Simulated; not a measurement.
# From PBEsol to G0W0: TeWSe (2H monolayer), part 2 of 2

Aim: the quasiparticle gap of TeWSe (2H monolayer), starting from PBEsol.

PBEsol, then G0W0 on it, plane waves, PAW. Known limits of the many-body steps: finite bands, screening cutoff and k mesh; no spin-orbit coupling in G0W0; screening cutoff under 40 eV in some runs.

So far. Step 3 (The PBEsol band structure): Over mesh and path the gap is 1.468 eV, from k = (0.333, 0.333, 0.000) to k = (0.200, 0.200, 0.000). The least direct gap found is 1.641 eV, at k = (0.333, 0.333, 0.000). On the 6×6×1 mesh alone the same run gives 1.492 eV, so that mesh misses an edge of PBEsol: 1.492 − 1.468 = +0.024 eV. The program's warnings for this run: xc potential rough in thin density.

### 4. G0W0 on the 6×6×1 mesh

G0W0 replaces the xc potential by a self-energy built once from the orbitals of the start. Levels are corrected in the window of bands that the input names, at points of the mesh.

This step: G0W0 on PBEsol, plane waves, PAW; PAW set soft_1.

File input.yaml:

```yaml
crystal:
  lattice:
    - [3.3435786038, 0.0, 0.0]
    - [-1.6717893019, 2.8956240105, 0.0]
    - [0.0, 0.0, 30.2]
  atoms:
    - { symbol: W, position: [0.3333333333, 0.6666666667, 0.5041386363] }
    - { symbol: Se, position: [0.6666666667, 0.3333333333, 0.5581009064] }
    - { symbol: Te, position: [0.6666666667, 0.3333333333, 0.4418990936] }
  periodic: [true, true, false]
kpoints:
  mp_grid: { grid: [6, 6, 1] }
hamiltonian:
  xc: pbesol
  pseudopotentials: { kind: paw, paw: { folder: soft_1 }, xc_functional: pbe }
scf:
  occupations: { method: fixed }
  convergence: { dr2_threshold: 1.0e-10 }
gw:
  n_empty_bands: 347
  ecut_chi: 65.0
  qp_bands: [v2, c2]
  qp_kpoints: band_edges
  screening: { model: contour_deformation }
```

Command:

```sh
dft run input.yaml --threads 4 --pin off --max-ram 17510MiB --backend cpu --events-out ev --progress --plain --runs-dir out
```

Numbers of over 12 decimals in the logs are rounded to 6 here.

Output:

```text
[...]
Crystal: 3 atoms, lattice volume = 292.389 Å³
Basis set: ecut = 420 eV, 5789 PW (Γ)
Bands: 28, of which v1, the nominal top of the filled ones, is band 23 counted from 1 (22 counted from 0)
Symmetry: 6 space group operations
[...]
k-points: 7 of 36 (time reversal used)
[...]
SCF iter   1: F=—  HF=-22584.748687 eV  |F-HF|=—  |Δ(HF+E_count)|=         —  Δρ=1.52e-2  dr2=2.79e0  ethr=3.10e-3  ⟨swp⟩=7.1  Hψ=966  notcnv=0  defer=20
[...]
SCF iter  14: F=-22584.263747 eV  HF=-22584.263747 eV  |F-HF|=4.00e-11  |Δ(HF+E_count)|=  3.27e-11  Δρ=9.30e-8  dr2=7.36e-11  ethr=1.00e-12  ⟨swp⟩=18.3  Hψ=1250  notcnv=0
SCF 1 converged in 14 iterations: F = -22584.263747 eV  dr2 = 7.36e-11
[...]
G₀W₀ screening: q 1/7
[... further progress lines ...]
SCF converged after 14 iterations
Free energy (F): -22584.263747 eV
[...]
Internal energy: -22584.263747 eV  (E = F + TS)
E sigma→0 (E₀):  -22584.263747 eV
Fermi energy:    -4.966687 eV
[...]
--- Band table (eV; the first three rows and the last of 7) ---
  k-point 0: bands = [... 19 lower, -7.0701, -5.6606, -5.6606, -5.3383, -1.8640 (-1.8639°), -1.8640 (-1.8639°), -0.9885, -0.9636, ... 1 higher]
  k-point 1: bands = [... 19 lower, -6.9122, -6.2129, -6.0025, -5.4347, -2.7629, -2.2616, -1.9995, -1.0225, ... 1 higher]
  k-point 2: bands = [... 19 lower, -7.3648, -6.9180, -6.1053, -5.6111, -3.1467, -2.5919, -1.6758, -0.6276, ... 1 higher]
  k-point 6: bands = [... 19 lower, -8.3837, -8.3473, -7.0844, -4.9667, -3.3253, -2.5783, -1.5012, -0.2056, ... 1 higher]
  ° read free of the cell's end (the report's vacuum.weakly_bound_levels)
--- G₀W₀: contour deformation, 7 samples at zero and on the imaginary axis and 2 off it, 36 q-points, 347 empty bands' worth ---
  eigenvalues of the whole cell's RPA ε∞ on this k-mesh (on a slab, of 1 + 4πα/V) = 1.1903, 4.6222, 4.6222; static W/v taken at q = 0 is 0.423722
  gw.qp_kpoints: band_edges: 7 of 7 stored k-points solved, in 1 pass; an edge of the gap read off the rows below is read off those points alone
    ik  band        ε_KS         Σx   Σc(E_QP)       V_xc       Z   E_QP_lin       E_QP  E_QP is
     0    22     -5.6606   -19.8478     1.0357   -18.8541  0.7299    -5.6186    -5.6186  root
     0    23     -5.3383   -17.6491     0.9468   -16.6016  0.7271    -5.4391    -5.4388  root
     0    24     -1.8640   -13.8120    -3.7094   -18.1676  0.7221    -1.2004    -1.2177  root
     0    25     -1.8640   -13.8120    -3.7094   -18.1676  0.7221    -1.2004    -1.2177  root
     1    22     -6.0025   -19.3911     1.2493   -18.1427  0.7236    -6.0016    -6.0016  root
     1    23     -5.4347   -18.2567     1.1222   -17.0513  0.7255    -5.5181    -5.5180  root
     1    24     -2.7629   -12.3492    -3.4978   -16.4113  0.7370    -2.1872    -2.1985  root
     1    25     -2.2616   -13.3223    -3.7828   -17.7891  0.7382    -1.5601    -1.5777  root
     2    22     -6.1053   -18.0773     1.3710   -16.6192  0.7141    -6.1926    -6.1923  root
     2    23     -5.6111   -18.3812     1.2804   -17.0079  0.7353    -5.7042    -5.7040  root
     2    24     -3.1467   -13.0776    -3.6317   -17.3004  0.7318    -2.5440    -2.5556  root
     2    25     -2.5919   -14.9373    -3.7940   -19.3925  0.7190    -1.9135    -1.9306  root
     3    22     -5.9105   -17.3987     1.3775   -15.8442  0.7268    -6.0885    -6.0875  root
     3    23     -5.3388   -17.4668     1.2888   -16.0220  0.7455    -5.4953    -5.4947  root
     3    24     -2.5857   -12.6847    -3.9476   -17.2107  0.7239    -1.9931    -2.0073  root
     3    25     -2.5566   -16.3541    -4.2059   -21.2911  0.7074    -1.8029    -1.8255  root
     4    22     -6.2663   -17.6099     1.7065   -15.6547  0.7348    -6.5170    -6.5150  root
     4    23     -5.4095   -18.8089     1.1269   -17.6389  0.7261    -5.4527    -5.4526  root
     4    24     -3.4745   -12.8740    -3.2840   -16.7255  0.7391    -2.8977    -2.9071  root
     4    25     -2.5530   -14.1190    -3.9516   -18.7147  0.7202    -1.8919    -1.9088  root
     5    22     -6.8323   -18.0484     2.0626   -15.7190  0.7196    -7.1023    -7.0992  root
     5    23     -5.3086   -17.8039     0.8393   -16.9144  0.7290    -5.3587    -5.3587  root
     5    24     -3.0238   -13.8216    -3.5950   -18.0150  0.7279    -2.4134    -2.4254  root
     5    25     -2.3009   -15.5883    -4.3324   -20.6266  0.7051    -1.5697    -1.5950  root
     6    22     -7.0844   -18.7675     2.1800   -16.3603  0.7073    -7.3134    -7.3117  root
     6    23     -4.9667   -17.7822     0.4450   -17.3326  0.7289    -4.9712    -4.9712  root
     6    24     -3.3253   -15.2298    -3.6684   -19.5798  0.7229    -2.6291    -2.6438  root
     6    25     -2.5783   -12.7910    -3.7058   -17.1142  0.7357    -1.9479    -1.9609  root
```

Elapsed: 3.4 min, on 4 threads of Arm Neoverse V1, shared host; peak memory 3.1 GiB.

Numbers from this step:

```
bands summed                                    : 370
plane waves in the screening matrix             : 339
q-points in the mesh                            : 36
G0W0 gap over the corrected points              : 2.064 eV
k of the valence top                            : 0.3333, 0.3333, 0
k of the conduction bottom                      : 0.1667, 0.1667, 0
starting gap on the mesh                        : 1.492 eV
Z at the valence top                            : 0.7289
Z at the conduction bottom                      : 0.7391
least direct G0W0 gap over the corrected points : 2.327 eV
```

Over all 7 irreducible mesh points the G0W0 gap is 2.064 eV, from k = (0.333, 0.333, 0.000) to k = (0.167, 0.167, 0.000). The PBEsol gap of this run on the mesh is 1.492 eV. The two states that bound the G0W0 gap lie that far apart at the start, so the correction of the gap is 2.064 − 1.492 = +0.572 eV.

Labels follow the order of the start: v1 is the top filled band, c1 the lowest empty one; levels that stay degenerate share a row, the window can cut a multiplet, doubted levels are not marked in this list, bands outside the window were not corrected, and the list may be a part of the corrected levels. The levels before and after the correction (eV, zero at the valence-band top of each column):

```
           conduction bottom  valence top
Kohn-Sham               1.49         0.00
     G0W0               2.06         0.00
```

```
                        level  occupation  energy (eV)
Kohn-Sham  (0.167 0.167 0) v2           2       -1.300
Kohn-Sham  (0.167 0.167 0) v1           2       -0.443
Kohn-Sham  (0.167 0.167 0) c1           0        1.492
Kohn-Sham  (0.167 0.167 0) c2           0        2.414
Kohn-Sham  (0.333 0.333 0) v2           2       -2.118
Kohn-Sham  (0.333 0.333 0) v1           2        0.000
Kohn-Sham  (0.333 0.333 0) c1           0        1.641
Kohn-Sham  (0.333 0.333 0) c2           0        2.388
     G0W0  (0.167 0.167 0) v2           2       -1.544
     G0W0  (0.167 0.167 0) v1           2       -0.481
     G0W0  (0.167 0.167 0) c1           0        2.064
     G0W0  (0.167 0.167 0) c2           0        3.062
     G0W0  (0.333 0.333 0) v2           2       -2.340
     G0W0  (0.333 0.333 0) v1           2        0.000
     G0W0  (0.333 0.333 0) c1           0        2.327
     G0W0  (0.333 0.333 0) c2           0        3.010
```

The parts of the quasiparticle energy for the two states that bound the G0W0 gap, in eV on the run's own scale (QP = start + Σx + Σc − Vxc, with Σc at the quasiparticle energy):

```
             edge                      k  band   start       Σx      Σc      Vxc      Z      QP
      valence top  (0.333, 0.333, 0.000)    23  −4.967  −17.782   0.445  −17.333  0.729  −4.971
conduction bottom  (0.167, 0.167, 0.000)    24  −3.474  −12.874  −3.284  −16.726  0.739  −2.907
```

### 5. Spin-orbit coupling

This run has two-component orbitals with spin-orbit coupling.

This step: DFT, PBEsol with spin-orbit coupling, plane waves, PAW; PAW set soft_1.

File input.yaml:

```yaml
crystal:
  lattice:
    - [3.3435786038, 0.0, 0.0]
    - [-1.6717893019, 2.8956240105, 0.0]
    - [0.0, 0.0, 30.2]
  atoms:
    - { symbol: W, position: [0.3333333333, 0.6666666667, 0.5041386363] }
    - { symbol: Se, position: [0.6666666667, 0.3333333333, 0.5581009064] }
    - { symbol: Te, position: [0.6666666667, 0.3333333333, 0.4418990936] }
  periodic: [true, true, false]
kpoints:
  mp_grid: { grid: [6, 6, 1] }
  band_path:
    path:
      - [0.0, 0.0, 0.0]
      - [0.5, 0.0, 0.0]
      - [0.3333333333, 0.3333333333, 0.0]
      - [0.2, 0.2, 0.0]
    npoints: 1
hamiltonian:
  xc: pbesol
  pseudopotentials: { kind: paw_fr, paw: { folder: soft_1 }, xc_functional: pbe }
scf:
  occupations: { method: fixed }
  n_extra_bands: 10
magnetization:
  noncollinear: true
  spin_orbit: true
output:
  eigenvalues: true
  forces: true
  stress: true
```

Output:

```text
[...]
non-collinear run that drives no moment, with spin-orbit: no starting moment large enough to seed its density (crystal.atoms[].spin), no starting occupations that ask for one, no magnetisation constraint and no magnetic field, so the semilocal B_xc is pinned to zero
Crystal: 3 atoms, lattice volume = 292.389 Å³
Basis set: ecut = 420 eV, 5789 PW (Γ), exchange–correlation on 48×48×432 points (8 copies of the dense FFT grid, shifted against one another)
Bands: 56, of which v1, the nominal top of the filled ones, is band 46 counted from 1 (45 counted from 0)
Symmetry: 6 space group operations + 6 with time reversal
[...]
k-points: 7 of 36 (time reversal used)
Projection manifold: j_resolved (fully-relativistic pseudo-atomic orbitals)
[...]
SCF iter   1: F=—  HF=-22611.685015 eV  |F-HF|=—  |Δ(HF+E_count)|=         —  Δρ=1.54e-2  dr2=2.69e0  dr2_m=0.00e0 (ungated)  ethr=3.10e-3  |M|=0.00e0 ∫|m|=0.00e0 μB  |m|>n=0.0e0 m-floor=0.0e0 τ_xc=0.0e0  β_m=0.30  ⟨swp⟩=8.1  Hψ=2086  notcnv=0  defer=39
[...]
spin=Noncollinear: Resta preconditioning applied to the charge; magnetization (m_x, m_y, m_z) channels mix plain (no charge-response kernel on spin).
SCF iter   2: F=—  HF=-22611.363220 eV  |F-HF|=—  |Δ(HF+E_count)|=   3.22e-1  Δρ=1.19e-2  dr2=1.01e0  dr2_m=0.00e0 (ungated)  ethr=3.10e-3  |M|=0.00e0 ∫|m|=0.00e0 μB  |m|>n=0.0e0 m-floor=0.0e0 τ_xc=0.0e0  β_m=0.30  ⟨swp⟩=5.0  Hψ=734  notcnv=0  defer=39
[...]
SCF iter  10: F=-22611.200179 eV  HF=-22611.200179 eV  |F-HF|=2.21e-8  |Δ(HF+E_count)|=   7.61e-8  Δρ=1.92e-6  dr2=1.34e-8  dr2_m=0.00e0 (ungated)  ethr=2.17e-10  |M|=0.00e0 ∫|m|=0.00e0 μB  |m|>n=0.0e0 m-floor=0.0e0 τ_xc=0.0e0  ⟨swp⟩=29.0  Hψ=3697  notcnv=0
SCF 1 converged in 10 iterations: F = -22611.200179 eV  dr2 = 1.34e-8
[...]
SCF converged after 10 iterations
Magnetization: |M| = 0.0000 μB,  M = (+0.0000, +0.0000, +0.0000) μB
Absolute magnetization: 0.0000 μB (∫|m|)
  site 0: m = (+0.0000, +0.0000, +0.0000) μB, |m| = 0.0000 μB  (R = 1.04 Å)
  site 1: m = (+0.0000, +0.0000, +0.0000) μB, |m| = 0.0000 μB  (R = 1.04 Å)
  site 2: m = (+0.0000, +0.0000, +0.0000) μB, |m| = 0.0000 μB  (R = 1.11 Å)
Free energy (F): -22611.200179 eV
[...]
Internal energy: -22611.200179 eV  (E = F + TS)
E sigma→0 (E₀):  -22611.200179 eV
Fermi energy:    -4.732120 eV
[...]
--- Forces (eV/Å), atoms counted from 1 ---
  atom   1  W      0.00000000     0.00000000     0.03197425
  atom   2  Se     0.00000000    -0.00000000     0.07205042
  atom   3  Te    -0.00000000    -0.00000000    -0.10403649
  max |Σ_I F_I| component: 1.18e-5 eV/Å
--- 2D stress c σ (N/m, compression-positive) ---
        1.711048       0.000000       0.000000
        0.000000       1.711048       0.000000
        0.000000       0.000000       0.000000
  P = ½ c Tr σ = 1.7110 N/m
--- Band table (eV; the first three rows and the last of 7) ---
  k-point 0: bands = [... 42 lower, -5.4818, -5.4818, -5.2050, -5.2050, -1.9867 (-1.9867°), -1.9867 (-1.9867°), -1.7393 (-1.7393°), -1.7393 (-1.7393°), ... 6 higher]
  k-point 1: bands = [... 42 lower, -5.9556, -5.8565, -5.4460, -5.3193, -2.7651, -2.7583, -2.3049, -2.2153, ... 6 higher]
  k-point 2: bands = [... 42 lower, -6.1367, -6.0863, -5.5691, -5.5285, -3.2341, -3.0346, -2.5917, -2.5811, ... 6 higher]
  k-point 6: bands = [... 42 lower, -7.1361, -7.0603, -5.1585, -4.7321, -3.3831, -3.3203, -2.5377, -2.5097, ... 6 higher]
  ° read free of the cell's end (the report's vacuum.weakly_bound_levels)
```

It took 17 s on 4 threads; peak memory 1.5 GiB.

This step gave:

* gap: 1.148 eV
* valence top at: K
* conduction bottom at: k = (0.200, 0.200, 0.000)
* least direct gap: 1.349 eV
* cell height: 30.2 Å
* thickness between outer atoms: 3.509 Å
* ionisation potential (top face): 5.073 eV
* electron affinity (top face): 3.925 eV

Over mesh and listed points the gap is 1.148 eV, from k = (0.333, 0.333, 0.000) to k = (0.200, 0.200, 0.000). The least direct gap found is 1.349 eV, at k = (0.333, 0.333, 0.000). On the 6×6×1 mesh alone the same run gives 1.217 eV, so that mesh misses an edge of PBEsol+SOC: 1.217 − 1.148 = +0.069 eV. PBEsol+SOC against PBEsol: 1.148 − 1.468 = −0.320 eV, with the same mesh, set of files (read in its fully relativistic form for the spin-orbit run) and cutoff, and both edges at the same k points. The spin-orbit run sees mesh and listed points alone, so its gap is an upper bound: the coupling can move an edge off these points, the more so as this crystal has no centre of inversion, and the change over the zone, its sign included where it is small, is not known.

### 6. The runs together

Each gap is the least one over the points named; times are wall times on shared hosts, not benchmarks. A G0W0 time includes the run's own self-consistent start. Runs with listed points see these and the mesh alone, so an edge that moves elsewhere is missed. Rows marked * are further runs, not shown as steps, whose inputs differ from the G0W0 step on the same start in the columns given; solver thresholds can differ too.

```
       level   mesh       files, cutoff  bands summed, screening                         points  gap (eV)            valence top      conduction bottom  least direct gap (eV)     time
      PBEsol  6×6×1  soft_1 PAW, 420 eV                        -                  mesh and path     1.468  (0.333, 0.333, 0.000)  (0.200, 0.200, 0.000)                  1.641    5.3 s
  PBEsol+SOC  6×6×1  soft_1 PAW, 420 eV                        -         mesh and listed points     1.148  (0.333, 0.333, 0.000)  (0.200, 0.200, 0.000)                  1.349     17 s
G0W0@PBEsol*  6×6×1  soft_1 PAW, 420 eV               166, 36 eV  all 7 irreducible mesh points     2.044  (0.333, 0.333, 0.000)  (0.167, 0.167, 0.000)                  2.350     45 s
 G0W0@PBEsol  6×6×1  soft_1 PAW, 420 eV               370, 65 eV  all 7 irreducible mesh points     2.064  (0.333, 0.333, 0.000)  (0.167, 0.167, 0.000)                  2.327  3.4 min
```

### 7. What came out

```json
{
 "PBEsol gap over mesh and path": "1.468 eV, from k = (0.333, 0.333, 0.000) to k = (0.200, 0.200, 0.000)",
 "G0W0@PBEsol gap over all 7 irreducible mesh points": "2.064 eV, from k = (0.333, 0.333, 0.000) to k = (0.167, 0.167, 0.000)",
 "PBEsol+SOC gap over mesh and listed points": "1.148 eV",
 "GW settings": "6×6×1 mesh, 347 empty bands, screening to 65 eV, PAW set soft_1 files",
 "known limits": "finite bands, screening cutoff and k mesh; no spin-orbit coupling in G0W0; screening cutoff under 40 eV in some runs"
}
```

What this shows: Over all 7 irreducible mesh points the G0W0 gap is 2.064 eV, from k = (0.333, 0.333, 0.000) to k = (0.167, 0.167, 0.000). The PBEsol gap of this run on the mesh is 1.492 eV. The two states that bound the G0W0 gap lie that far apart at the start, so the correction of the gap is 2.064 − 1.492 = +0.572 eV. The valence state moves by −4.971 − (−4.967) = −0.004 eV and the conduction state by −2.907 − (−3.474) = +0.567 eV, on the run's own scale; with 166 bands the edge states move by +0.296 and +0.848 eV, so the split between the edges depends on the bands and cutoff. Over mesh and path, PBEsol puts the conduction bottom at k = (0.200, 0.200, 0.000), where no G0W0 correction was computed. The G0W0 gap over the whole zone is therefore not known from this run; at its settings it can only be equal to or under the 2.064 eV found, and no correction is carried over from another point. For the start itself the gap is 1.468 eV over mesh and path and 1.492 eV on the mesh of the G0W0 run. From 166 bands and 36 eV to 370 bands and 65 eV the gap moves by 2.064 − 2.044 = +0.020 eV; bands and screening cutoff rise together, so their parts are not told apart. Two runs can't test a law of convergence, so the limit is not known. PBEsol+SOC against PBEsol: 1.148 − 1.468 = −0.320 eV, with the same mesh, set of files (read in its fully relativistic form for the spin-orbit run) and cutoff, and both edges at the same k points. The spin-orbit run sees mesh and listed points alone, so its gap is an upper bound: the coupling can move an edge off these points, the more so as this crystal has no centre of inversion, and the change over the zone, its sign included where it is small, is not known. What spin-orbit coupling does to the G0W0 levels was not computed, so no sum with the G0W0 gap is formed. The G0W0 runs are scalar-relativistic. No pair of G0W0 runs that differ in the mesh alone is shown (6×6×1 is a supercell whose nearest images lie 20 Å apart), so the error from the mesh is not known here. G0W0 is shown with one set of atomic data (soft_1 PAW), so the error from the files is not known here. A screening cutoff under 40 eV is crude: G0W0@PBEsol with 166 bands at 36 eV.

[Paths, hosts, dates, memory and timing lines, banners, echoed tables and standing remarks are left out of the program output.]

[Logs are printed without paths, hosts, clocks, repeated set-up lines and the standing remarks that a program may print on its own settings, such as how far it seeks lower states.]

[Runs of the session that timed out or met a known fault of the program may be left out.]

[Cells called generated may have been cut or substituted from an entry of the Crystallography Open Database or the Materials Project.]

[Hosts, paths, dates, database ids (printed as entryN), source tags and the programs' standing remarks are cut or masked in the printed files.]
